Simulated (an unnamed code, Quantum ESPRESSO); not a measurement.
# 1T-MgF2, 2 layers, AA' stacking in an electric field, part 3 of 6

Wanted: polarisability and gap of 1T-MgF2, 2 layers, AA' stacking against a perpendicular field.

Quantum ESPRESSO 7.5; plane-wave DFT, vdW-DF-cx, GBRV ultrasoft pseudopotentials made under PBE; geometry and cross-check by the unnamed code with PAW datasets.

So far. Step 3 (Self-consistent run: no field): The run needed 9 iterations to bring the estimated error under 1e-09 Ry; the largest force on any atom, held or free, is 0.06 eV/Å. Step 4 (Electrostatic potential): The vacuum is flat to 0.1 meV/Å, so its level is well defined. Inside the slab the curve depends on the local part of the pseudopotentials; only the vacuum level has a meaning of its own.

## (5) Bands along a path: no field

The density is frozen and the levels are solved along a path.

Contents of f0.bands.in:

```
&control
  prefix = 'f0.bands'
  outdir = './out'
  pseudo_dir = './pseudo'
  calculation = 'bands'
  tefield = .true.
  dipfield = .true.
/
&system
  ibrav = 0
  nat = 6
  ntyp = 2
  ecutwfc = 40
  ecutrho = 200
  input_dft = 'vdw-df-cx'
  occupations = 'smearing'
  smearing = 'fd'
  degauss = 0.004
  edir = 3
  emaxpos = 0.97
  eopreg = 0.04
  eamp = 0.0
  nbnd = 30
/
&electrons
  conv_thr = 1e-07
  mixing_beta = 0.4
  electron_maxstep = 120
  mixing_mode = 'local-TF'
/
ATOMIC_SPECIES
  F   18.9984  f_pbe_v1.4.uspp.F.UPF
  Mg  24.3050  mg_pbe_v1.4.uspp.F.UPF
CELL_PARAMETERS angstrom
  3.09952132888908 -0.00000000000000 0.00000000000000
  -1.54976066444454 2.68426421038964 -0.00000000000000
  0.00000000000000 0.00000000000000 23.87770876400000
ATOMIC_POSITIONS crystal
  F   0.666666666667 0.333333333333 0.370298319666
  Mg  0.000000000000 0.000000000000 0.409866665472
  F   0.333333333333 0.666666666667 0.449123438339
  F   0.666666666667 0.333333333333 0.550933583254
  Mg  0.333333333333 0.666666666667 0.590099570252
  F   -0.000000000000 0.000000000000 0.629678423018
K_POINTS crystal_b
4
  0.0000000000 0.0000000000 0.0000000000 14
  0.5000000000 0.0000000000 0.0000000000 14
  0.3333333333 0.3333333333 0.0000000000 14
  0.0000000000 0.0000000000 0.0000000000 1
```

On the command line:

```console
cp -r out/f0.save out/f0.bands.save
cp out/f0.xml out/f0.bands.xml
OMP_NUM_THREADS=1 mpirun -n 4 pw.x -nk 4 -in f0.bands.in > f0.bands.out
```

Output:

```text
[banner, memory and clock lines left out]
Program PWSCF v.7.5 starts

          URL

     Presently no symmetry can be used with electric field

     IMPORTANT: XC functional enforced from input :
     Exchange-correlation= VDW-DF-CX
                           (   1   4  27   0   1   0   0)
     Any further DFT definition will be discarded
     Please, verify this is what you really want

     Atomic positions and unit cell read from directory:
     ./out/f0.bands.save/

     G-vector sticks info

     bravais-lattice index     =            0
     lattice parameter (alat)  =       5.8572  a.u.
     unit-cell volume          =    1340.6306 (a.u.)^3
     number of atoms/cell      =            6
     number of atomic types    =            2
     number of electrons       =        48.00
     number of Kohn-Sham states=           30
     kinetic-energy cutoff     =      40.0000  Ry
     charge density cutoff     =     200.0000  Ry
     Exchange-correlation= VDW-DF-CX
                           (   1   4  27   0   1   0   0)

     celldm(1)=   5.857246  celldm(2)=   0.000000  celldm(3)=   0.000000
     celldm(4)=   0.000000  celldm(5)=   0.000000  celldm(6)=   0.000000

     crystal axes: (cart. coord. in units of alat)
               a(1) = (   1.000000  -0.000000   0.000000 )
               a(2) = (  -0.500000   0.866025  -0.000000 )
               a(3) = (   0.000000   0.000000   7.703676 )

     reciprocal axes: (cart. coord. in units 2 pi/alat)
               b(1) = (  1.000000  0.577350 -0.000000 )
               b(2) = (  0.000000  1.154701 -0.000000 )
               b(3) = (  0.000000  0.000000  0.129808 )

     PseudoPot. # 1 for F  read from file:
     ./pseudo/f_pbe_v1.4.uspp.F.UPF
     Pseudo is Ultrasoft, Zval =  7.0
     Generated by new atomic code, or converted to UPF format
     Using radial grid of  799 points,  4 beta functions with:
                l(1) =   0
                l(2) =   0
                l(3) =   1
                l(4) =   1
     Q(r) pseudized with  8 coefficients,  rinner =    0.950   0.950   0.950

     PseudoPot. # 2 for Mg read from file:
     ./pseudo/mg_pbe_v1.4.uspp.F.UPF
     Pseudo is Ultrasoft, Zval = 10.0
     Generated by new atomic code, or converted to UPF format
     Using radial grid of  821 points,  7 beta functions with:
                l(1) =   0
                l(2) =   0
                l(3) =   0
                l(4) =   1
                l(5) =   1
                l(6) =   2
                l(7) =   2
     Q(r) pseudized with  8 coefficients,  rinner =    1.200   1.200   1.200
                                                       1.200   1.200

     atomic species   valence    mass     pseudopotential
     F                 7.00    18.99840     F ( 1.00)
     Mg               10.00    24.30500     Mg( 1.00)

     No symmetry found

   Cartesian axes

     site n.     atom                  positions (alat units)
         1        F      tau(   1) = (   0.5000000   0.2886751   2.8526584  )
         2        Mg     tau(   2) = (   0.0000000   0.0000000   3.1574801  )
         3        F      tau(   3) = (  -0.0000000   0.5773503   3.4599016  )
         4        F      tau(   4) = (   0.5000000   0.2886751   4.2442139  )
         5        Mg     tau(   5) = (  -0.0000000   0.5773503   4.5459360  )
         6        F      tau(   6) = (   0.0000000   0.0000000   4.8508387  )

     number of k points=    43  Fermi-Dirac smearing, width (Ry)=  0.0040
                       cart. coord. in units 2pi/alat
        k(    1) = (   0.0000000   0.0000000   0.0000000), wk =   0.0465116
        k(    2) = (   0.0357143   0.0206197   0.0000000), wk =   0.0465116
        k(    3) = (   0.0714286   0.0412393   0.0000000), wk =   0.0465116
        k(    4) = (   0.1071429   0.0618590   0.0000000), wk =   0.0465116
        k(    5) = (   0.1428571   0.0824786   0.0000000), wk =   0.0465116
        k(    6) = (   0.1785714   0.1030983   0.0000000), wk =   0.0465116
        k(    7) = (   0.2142857   0.1237179   0.0000000), wk =   0.0465116
        k(    8) = (   0.2500000   0.1443376   0.0000000), wk =   0.0465116
        k(    9) = (   0.2857143   0.1649572   0.0000000), wk =   0.0465116
        k(   10) = (   0.3214286   0.1855769   0.0000000), wk =   0.0465116
        k(   11) = (   0.3571429   0.2061965   0.0000000), wk =   0.0465116
        k(   12) = (   0.3928571   0.2268162   0.0000000), wk =   0.0465116
        k(   13) = (   0.4285714   0.2474358   0.0000000), wk =   0.0465116
        k(   14) = (   0.4642857   0.2680555   0.0000000), wk =   0.0465116
        k(   15) = (   0.5000000   0.2886751   0.0000000), wk =   0.0465116
        k(   16) = (   0.4880952   0.3092948   0.0000000), wk =   0.0465116
        k(   17) = (   0.4761905   0.3299144   0.0000000), wk =   0.0465116
        k(   18) = (   0.4642857   0.3505341   0.0000000), wk =   0.0465116
        k(   19) = (   0.4523810   0.3711537   0.0000000), wk =   0.0465116
        k(   20) = (   0.4404762   0.3917734   0.0000000), wk =   0.0465116
        k(   21) = (   0.4285714   0.4123930   0.0000000), wk =   0.0465116
        k(   22) = (   0.4166667   0.4330127   0.0000000), wk =   0.0465116
        k(   23) = (   0.4047619   0.4536324   0.0000000), wk =   0.0465116
        k(   24) = (   0.3928571   0.4742520   0.0000000), wk =   0.0465116
        k(   25) = (   0.3809524   0.4948717   0.0000000), wk =   0.0465116
        k(   26) = (   0.3690476   0.5154913   0.0000000), wk =   0.0465116
        k(   27) = (   0.3571429   0.5361110   0.0000000), wk =   0.0465116
        k(   28) = (   0.3452381   0.5567306   0.0000000), wk =   0.0465116
        k(   29) = (   0.3333333   0.5773503   0.0000000), wk =   0.0465116
        k(   30) = (   0.3095238   0.5361110   0.0000000), wk =   0.0465116
        k(   31) = (   0.2857143   0.4948717   0.0000000), wk =   0.0465116
        k(   32) = (   0.2619048   0.4536324   0.0000000), wk =   0.0465116
        k(   33) = (   0.2380952   0.4123930   0.0000000), wk =   0.0465116
        k(   34) = (   0.2142857   0.3711537   0.0000000), wk =   0.0465116
        k(   35) = (   0.1904762   0.3299144   0.0000000), wk =   0.0465116
        k(   36) = (   0.1666667   0.2886751   0.0000000), wk =   0.0465116
        k(   37) = (   0.1428571   0.2474358   0.0000000), wk =   0.0465116
        k(   38) = (   0.1190476   0.2061965   0.0000000), wk =   0.0465116
        k(   39) = (   0.0952381   0.1649572   0.0000000), wk =   0.0465116
        k(   40) = (   0.0714286   0.1237179   0.0000000), wk =   0.0465116
        k(   41) = (   0.0476190   0.0824786   0.0000000), wk =   0.0465116
        k(   42) = (   0.0238095   0.0412393   0.0000000), wk =   0.0465116
[...]
6.9524   6.9604   7.1896   7.3179   7.6145   7.8733

          k = 0.4167 0.4330 0.0000 (  5738 PWs)   bands (ev):

   -76.6358 -76.5522 -43.4249 -43.4070 -43.3948 -43.3418 -43.3228 -43.3116
   -25.5986 -25.5192 -25.4468 -25.3644  -8.7418  -8.6506  -8.2190  -8.1698
    -7.7494  -7.6925  -6.8888  -6.7847  -6.4952  -6.3353  -6.2120  -6.1081
     7.0368   7.0855   7.2911   7.3987   7.7109   7.9923

          k = 0.4048 0.4536 0.0000 (  5746 PWs)   bands (ev):

   -76.6358 -76.5522 -43.4234 -43.4069 -43.3971 -43.3403 -43.3227 -43.3140
   -25.5900 -25.5114 -25.4488 -25.3663  -8.6976  -8.6099  -8.2021  -8.1693
    -7.8223  -7.7723  -6.9331  -6.8346  -6.4745  -6.3171  -6.2037  -6.1085
     7.1185   7.2205   7.4057   7.4922   7.8186   8.1233

          k = 0.3929 0.4743 0.0000 (  5752 PWs)   bands (ev):

   -76.6357 -76.5521 -43.4218 -43.4068 -43.3996 -43.3387 -43.3226 -43.3165
   -25.5809 -25.5032 -25.4515 -25.3687  -8.6495  -8.5661  -8.1907  -8.1692
    -7.8951  -7.8487  -6.9733  -6.8828  -6.4532  -6.3001  -6.1993  -6.1110
     7.1993   7.3556   7.5287   7.6009   7.9345   8.2625

          k = 0.3810 0.4949 0.0000 (  5750 PWs)   bands (ev):

   -76.6357 -76.5521 -43.4200 -43.4067 -43.4022 -43.3369 -43.3225 -43.3190
   -25.5715 -25.4948 -25.4548 -25.3717  -8.5986  -8.5205  -8.1969  -8.1610
    -7.9653  -7.9173  -7.0074  -6.9270  -6.4313  -6.2854  -6.1985  -6.1152
     7.2789   7.4837   7.6551   7.7263   8.0519   8.4051

          k = 0.3690 0.5155 0.0000 (  5768 PWs)   bands (ev):

   -76.6357 -76.5521 -43.4181 -43.4067 -43.4047 -43.3350 -43.3224 -43.3216
   -25.5623 -25.4867 -25.4587 -25.3752  -8.5465  -8.4752  -8.2178  -8.1509
    -8.0299  -7.9732  -7.0342  -6.9651  -6.4093  -6.2749  -6.1996  -6.1209
     7.3565   7.6007   7.7807   7.8647   8.1543   8.5445

          k = 0.3571 0.5361 0.0000 (  5748 PWs)   bands (ev):

   -76.6356 -76.5520 -43.4161 -43.4073 -43.4066 -43.3330 -43.3241 -43.3224
   -25.5540 -25.4796 -25.4628 -25.3787  -8.4968  -8.4337  -8.2471  -8.1453
    -8.0838  -8.0128  -7.0528  -6.9946  -6.3879  -6.2720  -6.1988  -6.1277
     7.4299   7.7055   7.9019   8.0045   8.2086   8.6489

          k = 0.3452 0.5567 0.0000 (  5752 PWs)   bands (ev):

   -76.6356 -76.5520 -43.4140 -43.4097 -43.4066 -43.3309 -43.3265 -43.3223
   -25.5477 -25.4744 -25.4662 -25.3816  -8.4574  -8.4021  -8.2763  -8.1460
    -8.1198  -8.0354  -7.0634  -7.0134  -6.3693  -6.2771  -6.1945  -6.1346
     7.4926   7.7913   8.0143   8.1194   8.1896   8.5673

          k = 0.3333 0.5774 0.0000 (  5748 PWs)   bands (ev):

   -76.6356 -76.5520 -43.4120 -43.4118 -43.4066 -43.3289 -43.3286 -43.3223
   -25.5453 -25.4726 -25.4674 -25.3828  -8.4421  -8.3894  -8.2890  -8.1486
    -8.1316  -8.0426  -7.0668  -7.0197  -6.3606  -6.2820  -6.1912  -6.1381
     7.5238   7.8294   8.0885   8.1469   8.1594   8.5164

          k = 0.3095 0.5361 0.0000 (  5762 PWs)   bands (ev):

   -76.6356 -76.5520 -43.4156 -43.4078 -43.4064 -43.3325 -43.3246 -43.3223
   -25.5568 -25.4820 -25.4607 -25.3768  -8.4790  -8.4196  -8.2787  -8.1308
    -8.0947  -8.0092  -7.0525  -6.9975  -6.3983  -6.2560  -6.2099  -6.1212
     7.2906   7.6355   7.8530   8.1855   8.2657   8.5630

          k = 0.2857 0.4949 0.0000 (  5744 PWs)   bands (ev):

   -76.6357 -76.5521 -43.4181 -43.4073 -43.4029 -43.3350 -43.3231 -43.3197
   -25.5882 -25.5102 -25.4435 -25.3611  -8.5228  -8.4512  -8.2976  -8.1225
    -7.9911  -7.9161  -7.0096  -6.9431  -6.4742  -6.2588  -6.2018  -6.0878
     6.7559   7.0244   7.4728   8.1756   8.4073   8.4755

          k = 0.2619 0.4536 0.0000 (  5748 PWs)   bands (ev):

   -76.6359 -76.5523 -43.4190 -43.4078 -43.3987 -43.3359 -43.3236 -43.3155
   -25.6333 -25.5521 -25.4234 -25.3414  -8.5353  -8.4504  -8.3152  -8.1183
    -7.8671  -7.8037  -6.9448  -6.8716  -6.5616  -6.3157  -6.1491  -6.0512
     6.1362   6.3573   6.8700   7.7348   7.7760   8.3790

          k = 0.2381 0.4124 0.0000 (  5754 PWs)   bands (ev):

   -76.6362 -76.5526 -43.4182 -43.4086 -43.3947 -43.3351 -43.3244 -43.3115
   -25.6885 -25.6041 -25.4040 -25.3211  -8.5091  -8.4097  -8.3122  -8.0983
    -7.7471  -7.6910  -6.8687  -6.7960  -6.6469  -6.3805  -6.0993  -6.0136
     5.4975   5.6999   6.2630   7.0247   7.1447   7.9809

          k = 0.2143 0.3712 0.0000 (  5756 PWs)   bands (ev):

   -76.6366 -76.5530 -43.4158 -43.4096 -43.3909 -43.3327 -43.3254 -43.3078
   -25.7513 -25.6637 -25.3868 -25.3020  -8.4457  -8.3305  -8.2831  -8.0529
    -7.6411  -7.5831  -6.7905  -6.7611  -6.6823  -6.4469  -6.0599  -5.9742
     4.8701   5.0745   5.6832   6.3734   6.5356   7.4051

          k = 0.1905 0.3299 0.0000 (  5738 PWs)   bands (ev):

   -76.6370 -76.5534 -43.4118 -43.4108 -43.3875 -43.3287 -43.3266 -43.3044
   -25.8192 -25.7282 -25.3724 -25.2850  -8.3520  -8.2319  -8.2164  -7.9778
    -7.5515  -7.4817  -6.8081  -6.7174  -6.6216  -6.5075  -6.0369  -5.9332
     4.2687   4.4919   5.1408   5.7884   5.9634   6.8713

          k = 0.1667 0.2887 0.0000 (  5726 PWs)   bands (ev):

   -76.6374 -76.5538 -43.4122 -43.4067 -43.3846 -43.3280 -43.3235 -43.3014
   -25.8894 -25.7951 -25.3611 -25.2705  -8.2414  -8.1623  -8.0820  -7.8725
    -7.4701  -7.3882  -6.8410  -6.6595  -6.5603  -6.5451  -6.0327  -5.8955
     3.7006   3.9576   4.6441   5.2708   5.4383   6.3848

          k = 0.1429 0.2474 0.0000 (  5718 PWs)   bands (ev):

   -76.6379 -76.5543 -43.4136 -43.4007 -43.3820 -43.3294 -43.3176 -43.2988
   -25.9586 -25.8612 -25.3527 -25.2586  -8.1436  -8.0848  -7.9303  -7.7403
    -7.3825  -7.3018  -6.8430  -6.6374  -6.5500  -6.4947  -6.0481  -5.8669
     3.1705   3.4750   4.2012   4.8209   4.9678   5.9496

          k = 0.1190 0.2062 0.0000 (  5702 PWs)   bands (ev):

   -76.6384 -76.5548 -43.4150 -43.3944 -43.3799 -43.3308 -43.3113 -43.2967
   -26.0238 -25.9236 -25.3469 -25.2493  -8.1025  -7.9888  -7.7649  -7.5896
    -7.2873  -7.2172  -6.8095  -6.6328  -6.5147  -6.4456  -6.0844  -5.8521
     2.6847   3.0473   3.8189   4.4386   4.5578   5.5705

          k = 0.0952 0.1650 0.0000 (  5670 PWs)   bands (ev):

   -76.6388 -76.5552 -43.4163 -43.3884 -43.3782 -43.3321 -43.3052 -43.2950
   -26.0819 -25.9793 -25.3431 -25.2423  -8.1024  -7.9032  -7.5882  -7.4335
    -7.2058  -7.1334  -6.7362  -6.6055  -6.4797  -6.4061  -6.1421  -5.8538
     2.2531   2.6790   3.5018   4.1241   4.2142   5.2525

          k = 0.0714 0.1237 0.0000 (  5668 PWs)   bands (ev):

   -76.6392 -76.5556 -43.4174 -43.3830 -43.3769 -43.3332 -43.2998 -43.2937
   -26.1302 -26.0257 -25.3408 -25.2373  -8.1208  -7.8429  -7.4082  -7.2864
    -7.1478  -7.0676  -6.6323  -6.5463  -6.4523  -6.3765  -6.2195  -5.8719
     1.8895   2.3770   3.2531   3.8779   3.9421   4.9999

          k = 0.0476 0.0825 0.0000 (  5677 PWs)   bands (ev):

   -76.6395 -76.5559 -43.4183 -43.3788 -43.3759 -43.3341 -43.2956 -43.2928
   -26.1665 -26.0606 -25.3397 -25.2340  -8.1430  -7.8072  -7.2416  -7.1593
    -7.1101  -7.0272  -6.5305  -6.4685  -6.4322  -6.3573  -6.3056  -5.9018
     1.6108   2.1504   3.0746   3.7003   3.7457   4.8165

          k = 0.0238 0.0412 0.0000 (  5673 PWs)   bands (ev):

   -76.6397 -76.5561 -43.4188 -43.3761 -43.3754 -43.3346 -43.2929 -43.2922
   -26.1889 -26.0822 -25.3391 -25.2322  -8.1595  -7.7897  -7.1247  -7.0935
    -7.0505  -7.0066  -6.4616  -6.4333  -6.4252  -6.3539  -6.3388  -5.9326
     1.4345   2.0091   2.9671   3.5923   3.6279   4.7052

          k = 0.0000 0.0000 0.0000 (  5689 PWs)   bands (ev):

   -76.6397 -76.5561 -43.4190 -43.3752 -43.3752 -43.3348 -43.2920 -43.2920
   -26.1965 -26.0895 -25.3390 -25.2316  -8.1655  -7.7846  -7.0864  -7.0864
    -7.0005  -7.0005  -6.4698  -6.4240  -6.4240  -6.3365  -6.3365  -5.9465
     1.3741   1.9610   2.9312   3.5559   3.5888   4.6679

     XML data file, pseudopotentials, collected wavefunctions

Note: The following floating-point exceptions are signalling: IEEE_UNDERFLOW_FLAG
Note: The following floating-point exceptions are signalling: IEEE_UNDERFLOW_FLAG
Note: The following floating-point exceptions are signalling: IEEE_UNDERFLOW_FLAG
Note: The following floating-point exceptions are signalling: IEEE_UNDERFLOW_FLAG
[key lines of the parts left out:]
Dipole field         -0.0001 Ry au,
```

Read from the output:

| Item | Value |
| --- | --- |
| valence top, on the run's zero | -5.852 eV |
| gap by band count | 7.226 eV |

Band numbers count within the set of bands kept for display. Electronic bands along the path, in eV, zero at the highest filled level of the SCF mesh; v1 is the highest filled band, c1 the lowest empty one:

```
  point     v4     v3     v2     v1
      Γ  -0.57  -0.48  -0.48  -0.09
halfway  -0.67  -0.57  -0.21  -0.02
      M  -0.67  -0.61  -0.43  -0.28
halfway  -0.64  -0.48  -0.36  -0.25
      K  -0.51  -0.43  -0.34  -0.28
halfway  -0.71  -0.69  -0.18  -0.04
      Γ  -0.57  -0.48  -0.48  -0.09
```

## (6) SCF with pw.x: field 0.1 V/Å

eamp is the field in Hartree atomic units (1 a.u. = 51.42 V/Å). With dipfield on, it is the field in the vacuum beside an isolated sheet. The run starts from the density of the one before.

Contents of f1.in:

```
&control
  prefix = 'f1'
  outdir = './out'
  pseudo_dir = './pseudo'
  calculation = 'scf'
  tprnfor = .true.
  tefield = .true.
  dipfield = .true.
/
&system
  ibrav = 0
  nat = 6
  ntyp = 2
  ecutwfc = 40
  ecutrho = 200
  input_dft = 'vdw-df-cx'
  occupations = 'smearing'
  smearing = 'fd'
  degauss = 0.004
  edir = 3
  emaxpos = 0.97
  eopreg = 0.04
  eamp = 0.00194469
/
&electrons
  conv_thr = 1e-09
  mixing_beta = 0.4
  electron_maxstep = 120
  mixing_mode = 'plain'
  startingpot = 'file'
/
ATOMIC_SPECIES
  F   18.9984  f_pbe_v1.4.uspp.F.UPF
  Mg  24.3050  mg_pbe_v1.4.uspp.F.UPF
CELL_PARAMETERS angstrom
  3.09952132888908 -0.00000000000000 0.00000000000000
  -1.54976066444454 2.68426421038964 -0.00000000000000
  0.00000000000000 0.00000000000000 23.87770876400000
ATOMIC_POSITIONS crystal
  F   0.666666666667 0.333333333333 0.370298319666
  Mg  0.000000000000 0.000000000000 0.409866665472
  F   0.333333333333 0.666666666667 0.449123438339
  F   0.666666666667 0.333333333333 0.550933583254
  Mg  0.333333333333 0.666666666667 0.590099570252
  F   -0.000000000000 0.000000000000 0.629678423018
K_POINTS automatic
  12 12 1 0 0 0
```

On the command line:

```console
cp -r out/f0.save out/f1.save
OMP_NUM_THREADS=1 mpirun -n 4 pw.x -nk 4 -in f1.in > f1.out
```

Output:

```text
[banner, memory and clock lines left out]
Program PWSCF v.7.5 starts
[...]
number of electrons       =        48.00
     number of Kohn-Sham states=           29
     kinetic-energy cutoff     =      40.0000  Ry
     charge density cutoff     =     200.0000  Ry
[...]
number of k points=    74  Fermi-Dirac smearing, width (Ry)=  0.0040
[...]
Dense  grid:    64073 G-vectors     FFT dimensions: (  27,  27, 216)
[...]
The initial density is read from file :
[...]
negative rho (up, down):  3.022E-04 0.000E+00
[...]
Starting wfcs are   26 randomized atomic wfcs +    3 random wfcs
[...]
negative rho (up, down):  3.022E-04 0.000E+00
[...]
estimated scf accuracy    <       0.00015717 Ry
[...]
negative rho (up, down):  3.022E-04 0.000E+00
[...]
estimated scf accuracy    <       0.00000958 Ry
[...]
negative rho (up, down):  3.022E-04 0.000E+00
[...]
estimated scf accuracy    <       0.00000039 Ry
[...]
negative rho (up, down):  3.022E-04 0.000E+00
[...]
estimated scf accuracy    <       0.00000002 Ry
[...]
negative rho (up, down):  3.022E-04 0.000E+00
[...]
estimated scf accuracy    <          4.1E-09 Ry
[...]
negative rho (up, down):  3.022E-04 0.000E+00
[...]
Computed dipole along edir(3) :
        Dipole                0.0277 Ry au,          0.0704 Debye
        Dipole field          0.0003 Ry au,
        E field amplitude [Ha a.u.]:  1.9447E-03
        Potential amp.        0.1460 Ry
        Total length         43.3174 bohr
[...]
the Fermi energy is    -1.9800 ev
!    total energy              =    -445.54622943 Ry
     estimated scf accuracy    <          1.7E-10 Ry
     smearing contrib. (-TS)   =       0.00000000 Ry
     internal energy E=F+TS    =    -445.54622943 Ry
[...]
one-electron contribution =   -3568.24115627 Ry
     hartree contribution      =    1786.10165599 Ry
     xc contribution           =     -71.22878837 Ry
     ewald contribution        =    1407.82215972 Ry
     electric field correction =      -0.00010049 Ry
     convergence has been achieved in   6 iterations
[...]
Total force =     0.007036     Total SCF correction =     0.000049
[...]
```

Read from the output:

- free energy: -6061.9653 eV
- Fermi energy: -1.98 eV
- dipole along the normal: 0.01466 e·Å
- valence top, on the run's zero: -5.764 eV
- conduction bottom, on the run's zero: 1.326 eV
- gap by band count: 7.090 eV

The dipole goes from -0.0040 to 0.0147 e Å, 0.1861 e Å per V/Å.

## (7) Potential by pp.x

Contents of f1.pot.in:

```
&inputpp
  prefix = 'f1'
  outdir = './out'
  filplot = 'f1.pot.dat'
  plot_num = 11
/
```

On the command line:

```console
OMP_NUM_THREADS=1 mpirun -n 4 pp.x -in f1.pot.in > f1.pot.out
```

This step gave:

| Quantity | Value |
| --- | --- |
| slope of the potential above | 0.1000 eV/Å |
| upper vacuum line continued to the top atoms, over the valence top | 9.818 eV |
| slope of the potential below | 0.09998 eV/Å |
| lower vacuum line continued to the bottom atoms, over the valence top | 9.518 eV |

The slope in the vacuum is 0.100 eV/Å for an applied 0.10 V/Å, as it should be.

(Part 3 of 6 ends here.)

[Logs are printed without paths, hosts, clocks, repeated set-up lines and the standing remarks that a program may print on its own settings, such as how far it seeks lower states.]

[Hosts, paths, dates, database ids (printed as entryN), source tags and the programs' standing remarks are cut or masked in the printed files.]

[Maps of the electrostatic potential energy from the unnamed code leave out the sawtooth potential of an applied field or a dipole correction, so their vacuum need not be flat; planar profiles and work functions include it.]
